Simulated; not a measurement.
**Decaying states in the gap of LuInBr2O2**

A new crystal, LuInBr2O2: structure, gap and complex bands. It is built by putting In for part of the Lu in the LuBrO structure of space group P4/nmm, with the volume rescaled by atomic radii. The parent structure comes from the Materials Project.

Program: an electronic-structure code. Level of theory: PBE DFT, plane waves, PAW files, in the first sound run; inputs show where later runs differ. Results are calculated unless marked as measured.

Most raw output is cut from this account.

The structure was built from a prototype and need not be the compound's stable phase.

## (1) The starting structure

Symmetry: P4mm, No. 99, tetragonal system. Conventional cell: a = 3.575 Å, b = 3.575 Å, c = 8.392 Å, α = 90.00°, β = 90.00°, γ = 90.00°. Nearest to In lie 4 O at 2.07 Å and 4 Br at 2.99 Å. Lu has 4 O at 2.07 Å and 5 Br at 2.99 to 3.67 Å and 4 In at 3.27 Å and 4 Lu at 3.58 Å nearest. Nearest to Br lie 4 In at 2.99 Å and 1 Lu at 3.67 Å. Nearest to Br lie 4 Lu at 2.99 Å. Nearest to O lie 2 Lu at 2.07 Å and 2 In at 2.07 Å. It derives from LuBrO. In for part of the Lu in the LuBrO structure of space group P4/nmm. Farther neighbours and most contacts between anions are not listed.

As a file:

```cif
data_structure
_symmetry_space_group_name_H-M 'P 1'
_symmetry_Int_Tables_number 1
_cell_length_a 3.5751
_cell_length_b 3.5751
_cell_length_c 8.3923
_cell_angle_alpha 90.000
_cell_angle_beta 90.000
_cell_angle_gamma 90.000
_cell_volume 107.27
loop_
_atom_site_label
_atom_site_type_symbol
_atom_site_fract_x
_atom_site_fract_y
_atom_site_fract_z
_atom_site_occupancy
In1 In 0.00000 0.50000 0.37604 1
Lu2 Lu 0.50000 0.00000 0.62396 1
Br3 Br 0.50000 0.00000 0.18643 1
Br4 Br 0.00000 0.50000 0.81357 1
O5 O 0.00000 0.00000 0.50000 1
O6 O 0.50000 0.50000 0.50000 1
```

## (2) Relaxing the new crystal

The substituted atoms don't fit the parent's cell, so cell and atoms relax together. A small smearing keeps the run stable in case the gap closes on the way.

input.yaml

```yaml
crystal:
  lattice:
    - [3.5751046713, 0.0, 0.0]
    - [0.0, 3.5751046713, 0.0]
    - [0.0, 0.0, 8.3923451362]
  atoms:
    - { symbol: In, position: [0.0, 0.5, 0.37604287] }
    - { symbol: Lu, position: [0.5, 0.0, 0.62395713] }
    - { symbol: Br, position: [0.5, 0.0, 0.18643491] }
    - { symbol: Br, position: [0.0, 0.5, 0.81356509] }
    - { symbol: O, position: [0.0, 0.0, 0.5] }
    - { symbol: O, position: [0.5, 0.5, 0.5] }
kpoints:
  mp_grid: { grid: [6, 6, 4] }
scf:
  occupations: { method: gaussian, width: 0.03 }
hamiltonian:
  xc: pbe
output:
  forces: true
  stress: true
relax:
  f_tol: 0.02
  max_steps: 60
  cell: {}
```

Started as:

```console
$ dft run input.yaml --threads 2 --pin off --max-ram 4096MiB --backend cpu --events-out ev --progress --plain --runs-dir out
```

Wall time 2.2 min (2 threads of Arm Neoverse V2, shared host); peak memory 0.45 GiB; 4.4 min of CPU time.

Relaxation path:

```tsv
step	energy less that of the first step (eV)	largest force component (eV/Å)	pressure (GPa)	volume (Å³)
1	0.0000	3.4522	20.80	107.27
2	-1.0466	0.5562	1.36	122.10
3	-1.0829	0.0720	0.18	124.38
4	-1.0848	0.0304	0.07	124.61
5	-1.0843	0.0352	-0.04	124.95
6	-1.0842	0.0050	-0.01	125.06
7*	-1.1502	0.0074	0.67	125.06
8	-1.1528	0.0656	0.26	128.20
9	-1.1507	0.0087	0.03	130.36
10	-1.1496	0.0116	0.02	130.96
11*	-1.1620	0.0100	0.05	130.96
12	-1.1606	0.0135	0.01	132.50
13	-1.1595	0.0091	0.01	133.22
14*	-1.1633	0.0086	0.02	133.22
15	-1.1627	0.0017	0.00	133.72
16	-1.1619	0.0020	0.01	134.22
17*	-1.1636	0.0020	0.01	134.22
```

Relaxation steps marked * repeat the geometry before them on a plane-wave basis chosen anew for their cell, so energy and pressure can jump there.

Forces are held to the 8 operations that the run works with; a distortion that breaks them can't arise in this run.

```tsv
conventional cell, symmetrised	before	after	change
a (Å)	3.575	3.793	+6.1 %
b (Å)	3.575	3.793	+6.1 %
c (Å)	8.392	9.328	+11.1 %
volume (Å³/atom)	17.88	22.37	+25.1 %
```

The atoms that moved most (Å, as changes of fractional coordinates times the final cell):

```tsv
atom	dx	dy	dz	length
Br4	0.000	0.000	-0.161	0.161
Br3	0.000	0.000	0.120	0.120
In1	0.000	0.000	0.073	0.073
Lu2	0.000	0.000	-0.037	0.037
```

The relaxed structure:

```xyz
6
Lattice="3.7934 0.0000 0.0000 0.0000 3.7934 0.0000 0.0000 0.0000 9.3276" Properties=species:S:1:pos:R:3 pbc="T T T"
In    0.0000    1.8967    3.5810
Lu    1.8967    0.0000    5.7829
Br    1.8967    0.0000    1.8591
Br    0.0000    1.8967    7.4276
O     0.0000    0.0000    4.6661
O     1.8967    1.8967    4.6661
```

Numbers from this step:

```yaml
free_energy: -27037.9043 eV
fermi_energy: 6.023 eV
pressure: 0.007597 GPa
```

The largest force component on a free atom ends at 0.0020 eV/Å.

## (3) The bulk crystal and its band edges

The energy window and the wavevectors of the next steps follow from the band edges, so these are searched first, off the mesh as well.

input.yaml

```yaml
crystal:
  lattice:
    - [3.7934251374, 0.0, 0.0]
    - [0.0, 3.7934251374, 0.0]
    - [0.0, 0.0, 9.3275771473]
  atoms:
    - { symbol: In, position: [0.0, 0.5, 0.3839133993] }
    - { symbol: Lu, position: [0.5, 0.0, 0.6199785296] }
    - { symbol: Br, position: [0.5, 0.0, 0.1993146771] }
    - { symbol: Br, position: [0.0, 0.5, 0.7963063978] }
    - { symbol: O, position: [0.0, 0.0, 0.5002434981] }
    - { symbol: O, position: [0.5, 0.5, 0.5002434981] }
kpoints:
  mp_grid: { grid: [6, 6, 4] }
  band_path: { path: [VBM, CBM], npoints: 30 }
scf:
  occupations: { method: fixed }
hamiltonian:
  xc: pbe
output:
  eigenvalues: true
  write_potential: true
  write_density: true
  volumetric_format: npy
```

Wall time 39 s (2 threads); peak memory 0.42 GiB; 77 s of CPU time.

Numbers from this step:

```yaml
free_energy: -27037.9044 eV
fermi_energy: 5.475 eV
gap_on_the_k_mesh: 1.096 eV
gap_on_path: 1.096 eV, by band count; negative where bands overlap
direct_gap_on_path: 1.096 eV
edge_places_on_path: 0, 2.373 1/A along the path
```

Electronic bands along the path, in eV, zero at the Fermi level (highest filled level under fixed occupations); v1 is the highest filled band, c1 the lowest empty one:

```tsv
point	v4	v3	v2	v1	c1	c2	c3	c4
VBM	-1.14	-0.71	-0.63	0.00	1.18	4.70	6.48	6.48
halfway	-0.47	-0.47	-0.35	-0.35	1.61	4.14	5.64	6.20
CBM	-1.18	-0.71	-0.62	0.00	1.10	4.74	6.49	6.49
```

The searched edges give 1.10 eV, as on the mesh.

## (4) Decaying states in the gap, plane (001), k-mesh 6×6×4

This step: PBE DFT, plane waves, PAW files; complex bands by layer matching along the plane's normal.

The same crystal is laid in a cell whose first two vectors span the (001) plane (indices of the standard conventional cell, whose axes can be ordered otherwise than in the bulk input). At fixed energy and wavevector in the plane the solver finds all kz, real and complex. A few wavevectors are listed, (0, 0), (-0.5, -0.5) and (0.5, 0) in units of the plane's reciprocal vectors; the slowest state needn't be among them.

input.yaml

```yaml
crystal:
  lattice:
    - [3.793425137, 0.0, 0.0]
    - [0.0, 3.793425137, 0.0]
    - [0.0, 0.0, 9.327577147]
  atoms:
    - { symbol: In, position: [0.0, 0.5, 0.3839133993] }
    - { symbol: Lu, position: [0.5, 0.0, 0.6199785296] }
    - { symbol: Br, position: [0.5, 0.0, 0.1993146771] }
    - { symbol: Br, position: [0.0, 0.5, 0.7963063978] }
    - { symbol: O, position: [0.0, 0.0, 0.5002434981] }
    - { symbol: O, position: [0.5, 0.5, 0.5002434981] }
kpoints:
  mp_grid: { grid: [6, 6, 4] }
scf:
  occupations: { method: fixed }
hamiltonian:
  xc: pbe
output:
  eigenvalues: true
  transmission:
    leads: [[0, 0]]
    kpoints: [[0.0, 0.0], [-0.5, -0.5], [0.5, 0.0]]
    e_range: [-1.0, 2.1]
    de: 0.06
```

Elapsed: 32 s, on 2 threads; peak memory 0.51 GiB.

Numbers from this step:

* level to which the leads are filled: 0.5480 eV from the Fermi level
* decay constant at the filling level, zone centre: 0.2203 Å⁻¹
* decay constant at the filling level, slowest listed point: 0.2203 Å⁻¹

K parallel (0, 0); values up to 1.5 1/Å, a degenerate pair printed once or twice; energies at which all values exceed this have no row. The Im kz of the slowest decaying states by energy, zero at the highest filled level on the SCF mesh:

```tsv
energy (eV)	decay 1 (Å⁻¹)	decay 2 (Å⁻¹)	decay 3 (Å⁻¹)	decay 4 (Å⁻¹)
-1.000	0.0917	0.360	0.957	1.12
-0.820	0.423	0.941	1.13	1.38
-0.580	0.303	0.920	1.13	1.36
-0.400	0.0199	0.135	0.904	1.13
-0.220	0.130	0.401	0.887	1.13
0.020	0.181	0.621	0.864	1.12
0.200	0.202	0.717	0.847	1.12
0.380	0.215	0.790	0.829	1.11
0.620	0.221	0.804	0.865	1.10
0.800	0.217	0.785	0.909	1.10
0.980	0.205	0.765	0.944	1.09
1.220	0.171	0.739	0.980	1.07
1.400	0.112	0.718	1.00	1.06
1.580	0.696	1.02	1.05	1.18
1.820	0.104	0.666	1.03	1.04
2.000	0.193	0.643	1.02	1.04
```

K parallel (-0.5, -0.5); values up to 1.5 1/Å, a degenerate pair printed once or twice; energies at which all values exceed this have no row. The Im kz of the slowest decaying states by energy, zero at the highest filled level on the SCF mesh:

```tsv
energy (eV)	decay 1 (Å⁻¹)	decay 2 (Å⁻¹)	decay 3 (Å⁻¹)	decay 4 (Å⁻¹)
-1.00	0.305	0.335	0.534	-
-0.82	0.380	0.397	0.464	-
-0.70	0.363	0.397	0.435	1.39
-0.52	0.396	0.410	0.477	-
-0.40	0.414	0.478	0.499	-
-0.22	0.415	0.527	0.541	-
-0.10	0.413	0.542	0.568	-
0.02	0.408	0.555	0.589	-
0.08	0.404	0.561	0.598	-
0.20	0.396	0.571	0.614	-
0.38	0.378	0.585	0.634	-
0.56	0.352	0.597	0.650	-
0.68	0.329	0.603	0.659	-
0.86	0.276	0.611	0.671	-
0.98	0.215	0.616	0.679	-
1.16	0.621	0.689	-	-
1.28	0.202	0.624	0.695	-
1.46	0.290	0.628	0.704	-
1.58	0.323	0.630	0.710	-
1.76	0.357	0.631	0.719	-
1.88	0.373	0.632	0.726	-
2.06	0.392	0.632	0.737	-
```

K parallel (0.5, 0); values up to 1.5 1/Å, a degenerate pair printed once or twice; energies at which all values exceed this have no row. Table of Im kz of the slowest decaying states by energy, zero at the highest filled level on the SCF mesh:

```tsv
energy (eV)	decay 1 (Å⁻¹)	decay 2 (Å⁻¹)	decay 3 (Å⁻¹)	decay 4 (Å⁻¹)
-1.00	0.191	0.267	0.812	0.941
-0.82	0.0656	0.182	0.753	0.922
-0.70	0.678	0.904	1.15	1.28
-0.52	0.221	0.238	0.614	0.864
-0.40	0.283	0.296	0.726	0.824
-0.22	0.339	0.354	0.696	0.797
-0.10	0.365	0.384	0.626	0.826
0.02	0.386	0.408	0.771	0.847
0.08	0.395	0.419	0.804	0.856
0.20	0.410	0.439	0.848	0.871
0.38	0.430	0.462	0.888	0.890
0.56	0.445	0.482	0.901	0.918
0.68	0.453	0.492	0.908	0.931
0.86	0.464	0.505	0.915	0.947
0.98	0.470	0.512	0.919	0.955
1.16	0.477	0.520	0.923	0.965
1.28	0.480	0.523	0.925	0.970
1.46	0.485	0.526	0.927	0.976
1.58	0.487	0.526	0.927	0.979
1.76	0.489	0.524	0.926	0.982
1.88	0.490	0.521	0.925	0.983
2.06	0.490	0.514	0.923	0.984
```

At the listed wavevectors the last open channel is at -0.34 eV and the next at +1.10 eV on the grid. At +0.56 eV, the grid energy nearest the filling level (the middle of the gap on the SCF mesh), the slowest state at the listed wavevectors decays with κ = 0.220 Å⁻¹, its amplitude falling by e over 4.5 Å. Through 1 nm of this crystal that state's transmission falls by exp(−2 × 0.220 Å⁻¹ × 10 Å) = 0.012.

## (5) Complex bands, plane (100), k-mesh 6×4×6

The same for the (100) plane, at (0, 0) and (-0.5, -0.5), to see how the decay depends on direction.

input.yaml

```yaml
crystal:
  lattice:
    - [3.793425137, 0.0, 0.0]
    - [0.0, 9.327577147, 0.0]
    - [0.0, 0.0, 3.793425137]
  atoms:
    - { symbol: In, position: [0.5, 0.3839133993, 0.0] }
    - { symbol: Lu, position: [0.0, 0.6199785296, 0.5] }
    - { symbol: Br, position: [0.0, 0.1993146771, 0.5] }
    - { symbol: Br, position: [0.5, 0.7963063978, 0.0] }
    - { symbol: O, position: [0.0, 0.5002434981, 0.0] }
    - { symbol: O, position: [0.5, 0.5002434981, 0.5] }
kpoints:
  mp_grid: { grid: [6, 4, 6] }
scf:
  occupations: { method: fixed }
hamiltonian:
  xc: pbe
output:
  eigenvalues: true
  transmission:
    leads: [[0, 0]]
    kpoints: [[0.0, 0.0], [-0.5, -0.5]]
    e_range: [-1.0, 2.1]
    de: 0.05
```

Run time: 2 min. Hardware: 2 threads; peak memory 1 GiB; 3.3 min of CPU time.

This step gave:

* decay constant at the filling level, zone centre: 0.1721 Å⁻¹
* decay constant at the filling level, slowest listed point: 0.1721 Å⁻¹

K parallel (0, 0); values up to 1.5 1/Å, a degenerate pair printed once or twice; energies at which all values exceed this have no row. Im kz of the slowest decaying states against energy, zero at the highest filled level on the SCF mesh:

```tsv
energy (eV)	decay 1 (Å⁻¹)	decay 2 (Å⁻¹)	decay 3 (Å⁻¹)	decay 4 (Å⁻¹)
-1.00	0.123	0.258	0.269	0.479
-0.90	0.173	0.314	0.403	0.697
-0.75	0.028	0.208	0.364	0.411
-0.65	0.216	0.375	0.390	0.555
-0.50	0.197	0.348	0.423	0.700
-0.40	0.0248	0.112	0.154	0.443
-0.25	0.0921	0.133	0.260	0.270
-0.15	0.118	0.161	0.325	0.343
0.00	0.142	0.193	0.341	0.381
0.10	0.152	0.210	0.410	0.423
0.25	0.164	0.231	0.445	0.505
0.35	0.168	0.243	0.465	0.508
0.50	0.172	0.258	0.481	0.490
0.60	0.172	0.266	0.472	0.505
0.75	0.169	0.277	0.464	0.525
0.85	0.164	0.283	0.460	0.537
1.00	0.153	0.290	0.456	0.553
1.10	0.142	0.294	0.454	0.562
1.25	0.118	0.299	0.452	0.575
1.35	0.0935	0.301	0.450	0.582
1.50	0.304	0.448	0.581	0.592
1.60	0.305	0.446	0.580	0.598
1.75	0.305	0.443	0.577	0.606
1.85	0.305	0.442	0.575	0.611
2.00	0.303	0.439	0.570	0.618
2.10	0.302	0.437	0.567	0.621
```

K parallel (0, 0). Re kz of states that move upwards against energy, zero at the highest filled level on the SCF mesh:

```tsv
energy (eV)	channel 1 (Å⁻¹)	channel 2 (Å⁻¹)	channel 3 (Å⁻¹)	channel 4 (Å⁻¹)
-1.00	-0.423	-0.246	0.551	-
-0.85	-0.268	-0.196	0.761	-
-0.70	-0.773	-0.200	-0.146	-
-0.55	-0.616	-0.381	-0.135	-0.0874
-0.40	-0.404	-	-	-
-0.20	0.575	-	-	-
-0.05	-	-	-	-
0.00	-	-	-	-
0.10	-	-	-	-
0.25	-	-	-	-
0.40	-	-	-	-
0.55	-	-	-	-
0.70	-	-	-	-
0.85	-	-	-	-
1.00	-	-	-	-
1.15	-	-	-	-
1.30	-	-	-	-
1.50	0.0218	-	-	-
1.65	0.108	-	-	-
1.80	0.159	-	-	-
1.95	0.203	-	-	-
2.10	0.245	-	-	-
```

K parallel (-0.5, -0.5); values up to 1.5 1/Å, a degenerate pair printed once or twice; energies at which all values exceed this have no row. Im kz of the slowest decaying states against energy, zero at the highest filled level on the SCF mesh:

```tsv
energy (eV)	decay 1 (Å⁻¹)	decay 2 (Å⁻¹)	decay 3 (Å⁻¹)	decay 4 (Å⁻¹)
-1.00	0.197	0.255	0.589	0.706
-0.85	0.0670	0.208	0.283	0.494
-0.70	0.122	0.132	0.298	0.309
-0.55	0.0635	0.169	0.304	0.447
-0.40	0.140	0.304	0.319	0.513
-0.20	0.193	0.298	0.361	0.573
-0.05	0.104	0.221	0.289	0.387
0.00	0.0216	0.128	0.229	0.285
0.10	0.163	0.164	0.243	0.276
0.25	0.203	0.258	0.261	0.427
0.40	0.233	0.248	0.276	0.318
0.55	0.223	0.256	0.289	0.377
0.70	0.193	0.276	0.300	0.430
0.85	0.155	0.292	0.309	0.477
1.00	0.0987	0.306	0.316	0.487
1.15	0.318	0.323	0.494	0.562
1.30	0.327	0.328	0.500	0.598
1.50	0.332	0.339	0.506	0.637
1.65	0.335	0.346	0.509	0.651
1.80	0.336	0.352	0.510	0.647
1.95	0.337	0.357	0.511	0.643
2.10	0.336	0.361	0.511	0.640
```

K parallel (-0.5, -0.5). Table of Re kz of states that move upwards by energy, zero at the highest filled level on the SCF mesh:

```tsv
energy (eV)	channel 1 (Å⁻¹)	channel 2 (Å⁻¹)	channel 3 (Å⁻¹)	channel 4 (Å⁻¹)	channel 5 (Å⁻¹)
-1.000	-0.585	-0.417	-0.248	0.327	0.444
-0.800	-0.327	-0.157	0.605	-	-
-0.600	-0.696	-0.0439	0.424	-	-
-0.400	-0.192	0.506	-	-	-
-0.200	-0.0864	0.602	-	-	-
0.000	-	-	-	-	-
0.200	-	-	-	-	-
0.400	-	-	-	-	-
0.600	-	-	-	-	-
0.800	-	-	-	-	-
1.000	-	-	-	-	-
1.200	-0.723	-	-	-	-
1.400	-0.643	-	-	-	-
1.600	-0.584	-	-	-	-
1.800	-0.533	-	-	-	-
2.000	-0.484	-	-	-	-
```

At the listed wavevectors the last open channel is at -0.05 eV and the next at +1.10 eV on the grid. At +0.55 eV, the grid energy nearest the filling level (the middle of the gap on the SCF mesh), the slowest state at the listed wavevectors decays with κ = 0.172 Å⁻¹, its amplitude falling by e over 5.8 Å; the first such run, plane (001), gave 0.220 Å⁻¹.

## (6) Band edges at another level, cutoff 500 eV

This step: r2SCAN DFT, plane waves, PAW files.

The edges again with r2SCAN, at the same atoms. Against that run the cutoff is 500 eV against 420.

input.yaml

```yaml
crystal:
  lattice:
    - [3.7934251374, 0.0, 0.0]
    - [0.0, 3.7934251374, 0.0]
    - [0.0, 0.0, 9.3275771473]
  atoms:
    - { symbol: In, position: [0.0, 0.5, 0.3839133993] }
    - { symbol: Lu, position: [0.5, 0.0, 0.6199785296] }
    - { symbol: Br, position: [0.5, 0.0, 0.1993146771] }
    - { symbol: Br, position: [0.0, 0.5, 0.7963063978] }
    - { symbol: O, position: [0.0, 0.0, 0.5002434981] }
    - { symbol: O, position: [0.5, 0.5, 0.5002434981] }
kpoints:
  mp_grid: { grid: [6, 6, 4] }
  band_path: { path: [VBM, CBM], npoints: 30 }
scf:
  occupations: { method: fixed }
hamiltonian:
  xc: r2scan
output:
  eigenvalues: true
```

Run time: 71 s. Hardware: 2 threads; peak memory 0.65 GiB; 2.4 min of CPU time.

Numbers from this step:

- free energy: -27086.2221 eV
- Fermi energy: 5.111 eV
- gap on the k-mesh: 1.520 eV
- gap on path: 1.520 eV, by band count; negative where bands overlap
- direct gap on path: 1.520 eV
- edge places on path: 0, 2.347 1/A along the path

Electronic bands along the path, in eV, zero at the Fermi level (highest filled level under fixed occupations); v1 is the highest filled band, c1 the lowest empty one:

```tsv
point	v4	v3	v2	v1	c1	c2	c3	c4
VBM	-1.19	-0.71	-0.64	0.00	1.55	5.22	7.07	7.07
halfway	-0.50	-0.50	-0.36	-0.36	2.17	4.84	6.13	6.77
CBM	-1.19	-0.71	-0.64	0.00	1.52	5.23	7.08	7.08
```

The searched edges give 1.52 eV, as on the mesh.

For the gap on the k-mesh, step 3 gave 1.10 eV; this run, with r2SCAN and cutoff 500 eV, gives 1.52 eV.

## (7) Complex bands at another level, cutoff 500 eV

This step: r2SCAN DFT, plane waves, PAW files; complex bands by layer matching along the plane's normal.

The complex bands at that level, over its own gap, at (0, 0) and (-0.5, -0.5).

input.yaml, as its differences from that of step 6:

```diff
@@ -2,5 +2,5 @@
   lattice:
-    - [3.7934251374, 0.0, 0.0]
-    - [0.0, 3.7934251374, 0.0]
-    - [0.0, 0.0, 9.3275771473]
+    - [3.793425137, 0.0, 0.0]
+    - [0.0, 3.793425137, 0.0]
+    - [0.0, 0.0, 9.327577147]
   atoms:
@@ -14,3 +14,2 @@
   mp_grid: { grid: [6, 6, 4] }
-  band_path: { path: [VBM, CBM], npoints: 30 }
 scf:
@@ -21 +20,6 @@
   eigenvalues: true
+  transmission:
+    leads: [[0, 0]]
+    kpoints: [[0.0, 0.0], [-0.5, -0.5]]
+    e_range: [-1.0, 2.52]
+    de: 0.07
```

Run time: 38 s. Hardware: 2 threads; peak memory 0.72 GiB; 63 s of CPU time.

Numbers from this step:

```yaml
level_to_which_the_leads_are_filled: 0.7601 eV from the Fermi level
decay_constant_at_the_filling_level_zone_centre: 0.2519 Å⁻¹
decay_constant_at_the_filling_level_slowest_listed_point: 0.2519 Å⁻¹
```

K parallel (0, 0); values up to 1.5 1/Å, a degenerate pair printed once or twice; energies at which all values exceed this have no row. Table of Im kz of the slowest decaying states by energy, zero at the highest filled level on the SCF mesh:

```tsv
energy (eV)	decay 1 (Å⁻¹)	decay 2 (Å⁻¹)	decay 3 (Å⁻¹)	decay 4 (Å⁻¹)
-1.00	0.0878	0.368	0.992	1.14
-0.86	0.423	0.981	1.15	1.40
-0.72	0.396	0.969	1.15	1.38
-0.58	0.284	0.958	1.15	1.37
-0.44	0.113	0.946	1.15	1.35
-0.30	0.105	0.291	0.934	1.15
-0.16	0.154	0.495	0.922	1.15
-0.02	0.185	0.608	0.909	1.15
0.12	0.207	0.688	0.897	1.15
0.26	0.223	0.752	0.884	1.14
0.40	0.236	0.804	0.871	1.14
0.54	0.245	0.848	0.858	1.13
0.68	0.250	0.844	0.885	1.13
0.82	0.253	0.831	0.917	1.12
0.96	0.253	0.817	0.944	1.12
1.10	0.249	0.803	0.967	1.11
1.24	0.243	0.788	0.987	1.10
1.38	0.232	0.774	1.00	1.10
1.52	0.215	0.759	1.02	1.09
1.66	0.190	0.744	1.03	1.08
1.80	0.149	0.728	1.04	1.07
1.94	0.0520	0.712	1.04	1.06
2.08	0.696	1.05	1.05	1.19
2.22	0.0735	0.679	1.05	1.05
2.36	0.170	0.662	1.04	1.06
2.50	0.219	0.645	1.03	1.06
```

K parallel (-0.5, -0.5); values up to 1.5 1/Å, a degenerate pair printed once or twice; energies at which all values exceed this have no row. The Im kz of the slowest decaying states by energy, zero at the highest filled level on the SCF mesh:

```tsv
energy (eV)	decay 1 (Å⁻¹)	decay 2 (Å⁻¹)	decay 3 (Å⁻¹)	decay 4 (Å⁻¹)
-1.00	0.323	0.342	0.542	-
-0.86	0.387	0.392	0.489	-
-0.65	0.139	0.422	0.456	-
-0.44	0.439	0.481	0.500	-
-0.30	0.444	0.522	0.537	-
-0.16	0.447	0.541	0.574	-
-0.02	0.446	0.557	0.600	-
0.05	0.445	0.565	0.612	-
0.26	0.437	0.584	0.639	-
0.40	0.429	0.594	0.654	-
0.54	0.419	0.603	0.666	-
0.75	0.398	0.615	0.683	-
0.96	0.368	0.624	0.697	-
1.10	0.340	0.629	0.705	-
1.24	0.300	0.634	0.713	-
1.45	0.181	0.639	0.724	-
1.66	0.170	0.643	0.736	-
1.80	0.265	0.644	0.743	-
1.94	0.313	0.645	0.751	-
2.15	0.356	0.646	0.765	-
2.36	0.384	0.646	0.781	-
2.50	0.398	0.645	0.795	-
```

At the listed wavevectors the last open channel is at -0.37 eV and the next at +1.59 eV on the grid, wider than the gap, since narrow bands can fall between grid energies. At +0.75 eV, the grid energy nearest the filling level (the middle of the gap on the SCF mesh), the slowest state at the listed wavevectors decays with κ = 0.252 Å⁻¹, its amplitude falling by e over 4.0 Å; the first such run, plane (001), gave 0.220 Å⁻¹ over as many of its listed wavevectors.

(Part 1 of 2 ends here.)

[Logs are printed without paths, hosts, clocks, repeated set-up lines and the standing remarks that a program may print on its own settings, such as how far it seeks lower states.]

[Hosts, paths, dates, database ids (printed as entryN), source tags and the programs' standing remarks are cut or masked in the printed files.]

[New means built here by substitution; the compound itself may be known and measured.]
